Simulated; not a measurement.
# Photoemission of amorphous Ta2O5, part 2 of 3

Aim: make a small model of amorphous Ta2O5 and see how disorder spreads its core levels and valence spectrum. Spin–orbit coupling is left out of the bands throughout.

DFT, PBEsol, plane-wave PAW, scalar-relativistic; PAW set soft_1.

So far, gap on the k-mesh (eV): step 3 (dynamics at 3500 K) 1.04.

**6. Relaxing the atoms**

The quenched cell is relaxed to a local minimum.

Input file input.yaml:

```yaml
crystal:
  lattice:
    - [7.4148190106, 0.0, 0.0]
    - [0.0, 7.4148190106, 0.0]
    - [0.0, 0.0, 7.4148190106]
  atoms:
    - { symbol: Ta, position: [0.8307717481, 1.0178327083, 0.2890966125], spin: 0.6 }
    - { symbol: Ta, position: [0.3097133441, -0.0216286787, 0.3888161466], spin: -0.6 }
    - { symbol: Ta, position: [0.4397630217, 1.20659182, 0.7973587609], spin: 0.6 }
    - { symbol: Ta, position: [0.8143862731, 0.2751694109, -0.0254642404], spin: -0.6 }
    - { symbol: Ta, position: [0.2928436024, 0.5632580872, 0.6346995892], spin: 0.6 }
    - { symbol: Ta, position: [1.3768516773, 0.7446500423, -0.0258491914], spin: -0.6 }
    - { symbol: Ta, position: [0.5126118579, 0.3580438325, 0.2952344971], spin: 0.6 }
    - { symbol: Ta, position: [0.8921982057, 0.5382926646, 0.3091900143], spin: -0.6 }
[... 16 atom lines left out ...]
    - { symbol: O, position: [0.4960812611, 0.6103888755, 0.782905841] }
    - { symbol: O, position: [0.5733063397, 0.2642605784, 0.0497845698] }
    - { symbol: O, position: [0.8013134822, 0.7694136544, 0.2416099702] }
    - { symbol: O, position: [0.4384937275, 0.3612802191, 0.5664679911] }
magnetization:
  spin_polarized: true
kpoints:
  mp_grid: { grid: [2, 2, 2] }
scf:
  occupations: { method: fermi_dirac, width: 0.03 }
  n_extra_bands: 22
hamiltonian:
  xc: pbesol
  pseudopotentials: { kind: paw, paw: { folder: soft_1 }, xc_functional: pbe }
output:
  forces: true
relax:
  f_tol: 0.05
  max_steps: 60
```

Started as:

```console
$ dft run input.yaml --threads 8 --pin off --max-ram 23552MiB --backend cpu --events-out ev --progress --plain --runs-dir out
```

Wall time 63 s (8 threads of Arm Neoverse V1, shared host); peak memory 2.3 GiB.

The steps of the relaxation:

| step | energy less that of the first step (eV) | largest force component (eV/Å) |
| --- | --- | --- |
| 1 | 0.0000 | 2.2984 |
| 2 | -1.0157 | 0.8667 |
| 3 | -1.1891 | 0.4863 |
| 4 | -1.3138 | 0.3169 |
| 5 | -1.3459 | 0.0958 |
| 6 | -1.3479 | 0.0576 |
| 7 | -1.3492 | 0.0245 |

The atoms that moved most (Å):

| atom | dx | dy | dz | length |
| --- | --- | --- | --- | --- |
| O23 | -0.269 | -0.114 | 0.131 | 0.320 |
| O27 | 0.275 | -0.074 | -0.072 | 0.294 |
| O25 | 0.047 | 0.040 | 0.267 | 0.274 |
| O14 | -0.019 | 0.118 | 0.235 | 0.264 |
| O12 | -0.104 | 0.012 | -0.208 | 0.233 |
| O13 | -0.148 | 0.147 | 0.092 | 0.228 |
| O26 | 0.008 | 0.170 | -0.150 | 0.227 |
| O17 | 0.163 | -0.157 | -0.008 | 0.226 |

The relaxed structure:

```cif
data_structure
_symmetry_space_group_name_H-M 'P 1'
_symmetry_Int_Tables_number 1
_cell_length_a 7.4148
_cell_length_b 7.4148
_cell_length_c 7.4148
_cell_angle_alpha 90.000
_cell_angle_beta 90.000
_cell_angle_gamma 90.000
_cell_volume 407.66
loop_
_atom_site_label
_atom_site_type_symbol
_atom_site_fract_x
_atom_site_fract_y
_atom_site_fract_z
_atom_site_occupancy
Ta1 Ta 0.82845 0.00323 0.28122 1
Ta2 Ta 0.29480 0.98808 0.39048 1
Ta3 Ta 0.44683 0.20120 0.78578 1
Ta4 Ta 0.82175 0.27647 0.96206 1
Ta5 Ta 0.29966 0.57149 0.65034 1
Ta6 Ta 0.36760 0.75248 0.99230 1
Ta7 Ta 0.52286 0.36062 0.29398 1
Ta8 Ta 0.91382 0.52708 0.30635 1
O9 O 0.58003 0.03629 0.35469 1
O10 O 0.71765 0.23660 0.73559 1
O11 O 0.90422 0.04939 0.03454 1
O12 O 0.80114 0.28042 0.25780 1
O13 O 0.02389 0.01863 0.43306 1
O14 O 0.44010 0.56366 0.17746 1
O15 O 0.37127 0.75024 0.49378 1
O16 O 0.17582 0.71763 0.83327 1
O17 O 0.08544 0.52055 0.48818 1
O18 O 0.69801 0.52299 0.42858 1
O19 O 0.25701 0.35149 0.83765 1
O20 O 0.30268 0.22021 0.27412 1
O21 O 0.30847 0.05020 0.63950 1
O22 O 0.95603 0.47741 0.04454 1
O23 O 0.22099 0.84203 0.19210 1
O24 O 0.46770 0.97796 0.93912 1
O25 O 0.50242 0.61575 0.81897 1
O26 O 0.57434 0.28715 0.02957 1
O27 O 0.83839 0.75950 0.23186 1
O28 O 0.43947 0.36453 0.55349 1
```

This step gave:

| Quantity | Value |
| --- | --- |
| free energy | -89699.7563 eV |
| Fermi energy | 7.719 eV |
| gap by band count | 3.217 eV |

The relaxation ends 48 meV an atom lower, with a largest force component of 0.025 eV/Å.

**7. Valence states**

The base run gives the projected DOS, from which the spectra are built.

Input file input.yaml:

```yaml
crystal:
  lattice:
    - [7.4148190106, 0.0, 0.0]
    - [0.0, 7.4148190106, 0.0]
    - [0.0, 0.0, 7.4148190106]
  atoms:
    - { symbol: Ta, position: [0.8284474964, 1.0032310135, 0.2812186214], spin: 0.6 }
    - { symbol: Ta, position: [0.2948034614, -0.0119195964, 0.3904814751], spin: -0.6 }
    - { symbol: Ta, position: [0.4468349621, 1.2011969701, 0.7857815774], spin: 0.6 }
    - { symbol: Ta, position: [0.8217543902, 0.2764670109, -0.0379415823], spin: -0.6 }
    - { symbol: Ta, position: [0.2996636767, 0.5714896785, 0.6503351781], spin: 0.6 }
    - { symbol: Ta, position: [1.3676011218, 0.7524761213, -0.0076963835], spin: -0.6 }
    - { symbol: Ta, position: [0.5228571789, 0.3606167144, 0.2939773893], spin: 0.6 }
    - { symbol: Ta, position: [0.9138182313, 0.5270838266, 0.3063492534], spin: -0.6 }
[... 16 atom lines left out ...]
    - { symbol: O, position: [0.5024192799, 0.6157517399, 0.8189658291] }
    - { symbol: O, position: [0.5743384845, 0.287150654, 0.0295676153] }
    - { symbol: O, position: [0.8383945749, 0.7594990425, 0.2318554561] }
    - { symbol: O, position: [0.4394702425, 0.3645344823, 0.5534915459] }
magnetization:
  spin_polarized: true
kpoints:
  mp_grid: { grid: [2, 2, 2] }
scf:
  occupations: { method: fermi_dirac, width: 0.03 }
  n_extra_bands: 22
hamiltonian:
  xc: pbesol
  pseudopotentials: { kind: paw, paw: { folder: soft_1 }, xc_functional: pbe }
output:
  forces: true
  stress: true
  dos:
    projected:
      site_lists:
        Ta: [0, 1, 2, 3, 4, 5, 6, 7]
        O: [8, 9, 10, 11, 12, 13, 14, 15, 16, 17, 18, 19, 20, 21, 22, 23, 24, 25, 26, 27]
    de: 0.05
    e_range: [-30, 12]
    method: { smearing: { sigma: 0.15, scheme: gaussian } }
  write_density: true
  write_potential: true
  elf: true
  volumetric_format: npy
```

The job ended after 53 s (8 threads; peak memory 2.5 GiB).

This step gave:

```
pressure                                       : 1.607 GPa
gap on the k-mesh                              : 3.217 eV
zero of energy                                 : valence-band maximum
share of occupied states in no projected shell : 0.0066 of the occupied states in the window
```

The DOS has structure finer than the step of the table below, so its rows give means over 1 eV, whole bins alone (the curve runs from -20.7 to 5.48 eV). Peaks (eV: height): total -16.3: 27.0, -4.8: 26.0, -0.9: 28.9, 4.5: 19.2; O 2p -6.2: 8.29, -4.8: 17.3, -0.9: 26.9, 4.5: 3.96; Ta 5d -16.6: 3.42, -6.2: 3.28, -4.9: 7.21, 4.5: 13.5; Ta 6p* -16.3: 0.715, -15.7: 0.447, -2.0: 0.474, 4.7: 0.935; Ta 6s -18.7: 1.11, -17.4: 1.56, -4.8: 0.941, 4.0: 0.545.

* holds the states left over by the projection beside any projected weight of its own. DOS against E, zero at the valence-band maximum; means over each step; values in states/eV/cell:

| E (eV) | total | O 2p | Ta 5d | Ta 6p* | Ta 6s | O 2s |
| --- | --- | --- | --- | --- | --- | --- |
| -20 | 0 | 0 | 0 | 0 | 0 | 0 |
| -19 | 1.88 | 0.0218 | 0.128 | 0.0336 | 0.337 | 1.36 |
| -18 | 3.51 | 0.0264 | 0.337 | 0.0518 | 0.447 | 2.64 |
| -17 | 18.5 | 0.134 | 2.20 | 0.333 | 1.18 | 14.6 |
| -16 | 15.9 | 0.0971 | 1.55 | 0.446 | 0.249 | 13.5 |
| -15 | 0.228 | 0.00134 | 0.0126 | 0.00727 | 0.00250 | 0.204 |
| -14 | 0 | 0 | 0 | 0 | 0 | 0 |
| -13 | 0 | 0 | 0 | 0 | 0 | 0 |
| -12 | 0 | 0 | 0 | 0 | 0 | 0 |
| -11 | 0 | 0 | 0 | 0 | 0 | 0 |
| -10 | 0 | 0 | 0 | 0 | 0 | 0 |
| -9 | 0 | 0 | 0 | 0 | 0 | 0 |
| -8 | 0 | 0 | 0 | 0 | 0 | 0 |
| -7 | 0.0911 | 0.0609 | 0.0229 | 9.7e-4 | 0.00518 | 0.00126 |
| -6 | 6.73 | 4.48 | 1.82 | 0.0802 | 0.247 | 0.102 |
| -5 | 19.2 | 12.8 | 5.29 | 0.238 | 0.677 | 0.204 |
| -4 | 20.6 | 14.6 | 4.98 | 0.333 | 0.364 | 0.329 |
| -3 | 20.1 | 15.6 | 3.59 | 0.369 | 0.217 | 0.395 |
| -2 | 22.8 | 19.7 | 2.23 | 0.419 | 0.142 | 0.340 |
| -1 | 24.6 | 22.7 | 1.16 | 0.386 | 0.0803 | 0.237 |
| 0 | 5.82 | 5.52 | 0.196 | 0.0649 | 0.00910 | 0.0237 |
| 1 | 0 | 0 | 0 | 0 | 0 | 0 |
| 2 | 0 | 0 | 0 | 0 | 0 | 0 |
| 3 | 3.64 | 0.580 | 2.87 | 0.0978 | 0.0400 | 0.0479 |
| 4 | 16.8 | 3.22 | 12.2 | 0.625 | 0.392 | 0.338 |

This run's widths, added to any smearing of the DOS itself: Gaussian 0.15 eV, Lorentzian 0.05 eV plus 0.08 an eV of depth. Table of intensity by binding energy, zero at the valence-band maximum; values in % of the maximum within 13 eV:

| binding energy (eV) | 21.2 eV | 100 eV | 150 eV | 1486.7 eV | 5414.7 eV |
| --- | --- | --- | --- | --- | --- |
| -1 | 1.61 | 1.51 | 1.55 | 1.50 | 1.26 |
| 0 | 21.8 | 22.0 | 22.0 | 9.08 | 5.88 |
| 1 | 99.7 | 99.6 | 99.6 | 44.9 | 30.7 |
| 2 | 89.4 | 82.2 | 82.0 | 59.3 | 49.2 |
| 3 | 79.0 | 63.8 | 63.1 | 73.5 | 68.0 |
| 4 | 80.8 | 58.5 | 57.2 | 88.8 | 86.3 |
| 5 | 75.8 | 51.4 | 49.8 | 90.6 | 91.0 |
| 6 | 27.1 | 18.8 | 18.4 | 33.0 | 32.9 |
| 7 | 5.37 | 4.04 | 4.11 | 7.29 | 7.01 |
| 8 | 1.88 | 1.71 | 1.89 | 3.50 | 3.12 |
| 9 | 1.04 | 1.22 | 1.48 | 2.92 | 2.45 |
| 10 | 0.678 | 1.11 | 1.47 | 3.09 | 2.47 |
| 11 | 0.480 | 1.21 | 1.71 | 3.79 | 2.93 |
| 12 | - | 1.54 | 2.29 | 5.23 | 3.97 |
| 13 | - | 2.29 | 3.54 | 8.23 | 6.17 |
| 14 | - | 4.22 | 6.66 | 15.6 | 11.6 |
| 15 | - | 11.1 | 17.7 | 41.6 | 30.5 |
| 16 | - | 32.3 | 51.7 | 123 | 90.3 |
| 17 | - | 34.7 | 55.4 | 134 | 101 |
| 18 | - | 16.3 | 26.1 | 62.9 | 48.1 |
| 19 | - | 7.26 | 11.6 | 27.8 | 21.4 |
| 20 | - | 3.14 | 4.99 | 11.9 | 9.14 |

Maxima picked by a test of local sharpness, so broad peaks and shoulders can be missing; peaks within 0.45 eV of a curve's cut are left out. Valence peaks, by row:

| photon energy (eV) | binding energy (eV) | height (% of the maximum within 13 eV) | main shell | its share (%) |
| --- | --- | --- | --- | --- |
| 21.2 | 4.642 | 85.46 | O 2p | 58.1 |
| 21.2 | 3.642 | 81.94 | O 2p | 63.9 |
| 21.2 | 1.942 | 90.09 | O 2p | 82.27 |
| 21.2 | 0.9916 | 100 | O 2p | 90.76 |
| 100 | 16.54 | 38.82 | O 2s | 95.74 |
| 100 | 4.542 | 59.3 | O 2p | 90.69 |
| 100 | 1.892 | 83.45 | O 2p | 96 |
| 100 | 0.9916 | 100 | O 2p | 97.75 |
| 150 | 16.54 | 61.98 | O 2s | 98.28 |
| 150 | 4.542 | 57.62 | O 2p | 93.23 |
| 150 | 1.892 | 83.25 | O 2p | 96.13 |
| 150 | 0.9916 | 100 | O 2p | 97.65 |
| 1487 | 16.54 | 149.4 | O 2s | 83.82 |
| 1487 | 4.692 | 100 | Ta 5d | 83.83 |
| 1487 | 2.092 | 59.91 | Ta 5d | 65.29 |
| 5415 | 16.59 | 111.4 | O 2s | 74.02 |
| 5415 | 4.742 | 100 | Ta 5d | 89.99 |

Shapes are the site's partial DOS without matrix elements, which overweights lines from ligand s bands. Table of intensity by emission energy less the core level's binding energy, zero at the valence-band maximum; read off at these points; values in % of the unpolarised maximum:

| emission energy less the core level's binding energy (eV) | Ta L-beta5 | O K | O K, E along x | O K, E along y | O K, E along z |
| --- | --- | --- | --- | --- | --- |
| -20.0 | 13.9 | 0.139 | 0.142 | 0.132 | 0.144 |
| -19.0 | 18.1 | 0.207 | 0.213 | 0.191 | 0.217 |
| -18.0 | 22.6 | 0.324 | 0.348 | 0.287 | 0.339 |
| -17.0 | 25.7 | 0.483 | 0.540 | 0.404 | 0.505 |
| -16.5 | 26.1 | 0.501 | 0.572 | 0.409 | 0.521 |
| -16.0 | 25.7 | 0.456 | 0.525 | 0.374 | 0.467 |
| -15.0 | 23.3 | 0.319 | 0.348 | 0.288 | 0.322 |
| -14.0 | 20.5 | 0.291 | 0.296 | 0.282 | 0.294 |
| -13.0 | 18.8 | 0.328 | 0.325 | 0.327 | 0.331 |
| -12.0 | 18.8 | 0.402 | 0.393 | 0.407 | 0.407 |
| -11.0 | 20.5 | 0.522 | 0.505 | 0.533 | 0.529 |
| -10.0 | 24.2 | 0.722 | 0.689 | 0.744 | 0.732 |
| -9.0 | 30.8 | 1.09 | 1.02 | 1.14 | 1.11 |
| -8.0 | 41.3 | 1.96 | 1.74 | 2.12 | 2.01 |
| -7.0 | 56.9 | 5.99 | 4.46 | 7.21 | 6.30 |
| -6.0 | 76.1 | 21.1 | 18.0 | 23.0 | 22.4 |
| -5.0 | 93.1 | 50.2 | 49.3 | 51.7 | 49.7 |
| -4.0 | 100.0 | 63.6 | 67.0 | 58.9 | 64.8 |
| -3.0 | 94.3 | 70.2 | 76.1 | 66.2 | 68.2 |
| -2.0 | 79.8 | 87.7 | 91.3 | 88.1 | 83.6 |
| -1.3 | 67.4 | 99.7 | 98.7 | 99.3 | 101 |
| -1.2 | 65.6 | 99.9 | 98.4 | 99.5 | 102 |
| -1.0 | 62.0 | 97.3 | 94.5 | 97.2 | 100 |
| 0.0 | 45.4 | 32.0 | 27.1 | 35.2 | 33.6 |
| 1.0 | 32.4 | 3.13 | 2.94 | 3.24 | 3.21 |

Shapes are the site's partial DOS without matrix elements, which overweights lines from ligand s bands. Emission peaks, by row:

| line | energy (eV) | height (%) |
| --- | --- | --- |
| Ta L-beta5 | -3.992 | 100 |
| O K | -1.242 | 100 |
| O K, E along x | -1.292 | 98.77 |
| O K, E along y | -4.492 | 59.74 |
| O K, E along y | -1.242 | 99.6 |
| O K, E along z | -1.142 | 102.1 |

ELF of down spins in the ab plane at fractional z = 0.281, with atoms of Ta and O within 0.2 Å of it. It is the smooth field of the valence electrons, not physical close to the nuclei.

Ten even steps from '_' (0.01) to '@' (0.82), each cell a mean:
```
::::....::==++==....**@@@@%%--++%%++##%%::
..__..++++==--::..__--****++..::**##**--..
____--%%@@%%++::..____..::....::--====--..
____==%%@@@@##--..__________::**%%@@@@%%==
..__--##%%%%++..____________--%%@@%%%%@@**
..__..==++--..______________..**@@@@@@@@**
________..______..----..______::**%%##==::
::____________::**####--____....::--==**++
##..________..++%%@@%%==....----..++%%##@@
%%::..______::**%%%%##--..::++==::####--##
##::________..==++==----::..----::**%%**%%
--____________....==##%%##--......::**%%##
__________::::..::%%**==%%++..--**++==--::
______..==####++--%%**--%%**--%%@@@@@@++..
______==%%@@@@@@++++%%%%%%==++@@####@@%%--
____..++@@@@**%%%%--++**==..++@@%%%%@@%%--
______++@@@@++##%%==........::##@@@@%%==..
..____::##@@@@@@##::..==++==..::----::..__
::::....--++**++--..==%%@@%%--..++##**::..
--==::____::--::..::##@@@@@@++==%%##%%##::
--==::__..==**==..::%%@@@@@@==**##..++%%--
```
Columns run along a (7.4 Å), rows up along b (7.4 Å). Atoms in or near the plane, at fractional coordinates: Ta at (0.83, 0.00), Ta at (0.52, 0.36), Ta at (0.91, 0.53), O at (0.80, 0.28), O at (0.30, 0.22).

ELF in the ab plane at fractional z = 0.281, with atoms of Ta and O within 0.2 Å of it. It is the smooth field of the valence electrons, not physical close to the nuclei.

Values, 11 rows by 16 columns, each cell a mean:
```
0.16 0.13 0.24 0.33 0.37 0.34 0.12 0.20 0.58 0.67 0.47 0.25 0.60 0.56 0.60 0.21
0.06 0.16 0.63 0.77 0.64 0.34 0.11 0.05 0.09 0.13 0.10 0.24 0.47 0.55 0.50 0.28
0.11 0.11 0.49 0.63 0.47 0.17 0.05 0.03 0.02 0.01 0.06 0.49 0.78 0.72 0.77 0.60
0.09 0.04 0.07 0.10 0.05 0.07 0.24 0.35 0.23 0.04 0.03 0.16 0.45 0.55 0.49 0.31
0.50 0.10 0.06 0.02 0.06 0.39 0.71 0.75 0.48 0.13 0.19 0.29 0.18 0.53 0.59 0.68
0.53 0.11 0.07 0.02 0.05 0.28 0.44 0.43 0.37 0.26 0.21 0.33 0.20 0.58 0.58 0.67
0.10 0.04 0.03 0.10 0.22 0.18 0.24 0.66 0.45 0.68 0.32 0.24 0.44 0.46 0.40 0.29
0.04 0.02 0.22 0.65 0.77 0.72 0.44 0.60 0.58 0.65 0.31 0.68 0.70 0.70 0.75 0.33
0.03 0.03 0.35 0.79 0.67 0.58 0.69 0.25 0.23 0.19 0.14 0.53 0.73 0.74 0.61 0.22
0.18 0.12 0.12 0.42 0.58 0.61 0.42 0.17 0.48 0.66 0.48 0.16 0.33 0.45 0.29 0.10
0.33 0.28 0.09 0.14 0.36 0.35 0.13 0.34 0.77 0.81 0.70 0.35 0.64 0.40 0.68 0.30
```
Columns run along a (7.4 Å), rows up along b (7.4 Å). Atoms in or near the plane, at fractional coordinates: Ta at (0.83, 0.00), Ta at (0.52, 0.36), Ta at (0.91, 0.53), O at (0.80, 0.28), O at (0.30, 0.22).

Electrostatic potential energy in the ab plane at fractional z = 0.281, with atoms of Ta and O within 0.2 Å of it. With pseudopotentials it is smooth inside the atoms' cores, unlike the true potential.

Ten even steps from '_' (-52 eV) to '@' (13 eV), each cell a mean:
```
%%@@@@%%##++==++##%%@@@@%%%%##==..____--##
@@@@@@@@##****##%%@@@@@@@@@@%%**==::--++%%
@@@@@@%%##**%%%%%%@@@@@@@@@@@@%%##****%%@@
@@@@@@@@####%%@@@@@@@@@@@@@@@@@@##++++%%@@
@@@@@@@@@@@@@@@@@@@@@@@@@@@@@@@@**----##@@
@@@@@@@@@@@@@@@@@@@@@@@@@@@@@@@@**====##@@
%%@@@@@@@@@@@@@@@@@@@@@@@@@@@@@@%%##**####
##%%@@@@@@@@@@@@@@@@@@@@@@@@@@@@%%##++==++
++##@@@@@@@@@@@@@@%%@@@@@@@@@@@@##==..__..
--##%%@@@@@@@@@@@@%%%%%%%%@@@@%%##--______
==##@@@@@@@@@@@@%%##****##%%%%%%##==______
**%%@@@@@@@@@@@@##++::..--**%%%%%%**--::--
%%%%@@@@@@@@@@%%**::____..==##%%%%####**##
@@@@@@@@@@@@@@%%**::______==####====**%%%%
@@@@@@@@@@##++**##==..__::++%%++::::++%%@@
@@@@@@@@%%==::--**##++==**##%%**----++@@@@
@@@@@@@@%%--::--**%%%%%%%%%%@@%%****%%@@@@
@@@@@@@@@@**==++%%@@@@@@@@@@@@%%######%%@@
@@@@@@@@%%%%##%%%%@@@@%%%%%%%%##++====**%%
@@@@@@@@%%##**##%%@@@@**++**##++..__..--##
%%@@@@%%##++==++##%%@@**++**##==______::**
```
Columns run along a (7.4 Å; values clipped at the 3rd and 97th percentile), rows up along b (7.4 Å). Atoms in or near the plane, at fractional coordinates: Ta at (0.83, 0.00), Ta at (0.52, 0.36), Ta at (0.91, 0.53), O at (0.80, 0.28), O at (0.30, 0.22).

The spectra weight each projected shell by its atomic cross section (Dirac–Hartree–Slater) and angular factor, for unpolarised light with the analyser at 60° from the beam. Broadening, on top of any smearing of the DOS itself: a Gaussian of 0.15 eV and a Lorentzian of 0.05 eV plus 0.08 times the binding energy (full widths), Fermi edge at 20 K. The files freeze Ta 4f, so the spectra stop above those lines. Curves are cut 10 eV under the photon energy, above any shell that the free atom's threshold puts out of reach, or at the lower edge of the window: 11.2 eV at 21.2 eV, 20.7 eV at 100 eV, 20.7 eV at 150 eV, 20.7 eV at 1486.7 eV and 20.7 eV at 5414.7 eV. A star in tables and legends marks shells that hold the states left over by the projection (0.7 % of the filled ones), a stand-in for orbitals that the files don't project on. Dipole terms alone, which is rough above 3 keV; no background, satellites or final-state effects.

Share of each shell in the spectrum's area (%), by photon energy:

| shell | 21.2 eV | 100 eV | 150 eV | 1486.7 eV | 5414.7 eV |
| --- | --- | --- | --- | --- | --- |
| O 2s | 0.0 | 23.8 | 34.5 | 47.6 | 37.9 |
| O 2p | 72.6 | 72.4 | 63.9 | 8.4 | 1.8 |
| Ta 6s | 0.0 | 0.1 | 0.2 | 1.3 | 4.4 |
| Ta 5d | 27.2 | 3.7 | 1.5 | 42.3 | 54.8 |

The largest force component on a free atom is 0.025 eV/Å, so the atoms are at rest for these settings too. The starting moments died away, so the state found is non-magnetic.

(Continued in part 3 of 3.)

[Logs are printed without paths, hosts, clocks, repeated set-up lines and the standing remarks that a program may print on its own settings, such as how far it seeks lower states.]

[Hosts, paths, dates, database ids (printed as entryN), source tags and the programs' standing remarks are cut or masked in the printed files.]

[Maps of the electrostatic potential energy from the program leave out the sawtooth potential of an applied field or a dipole correction, so their vacuum need not be flat; work functions include it.]
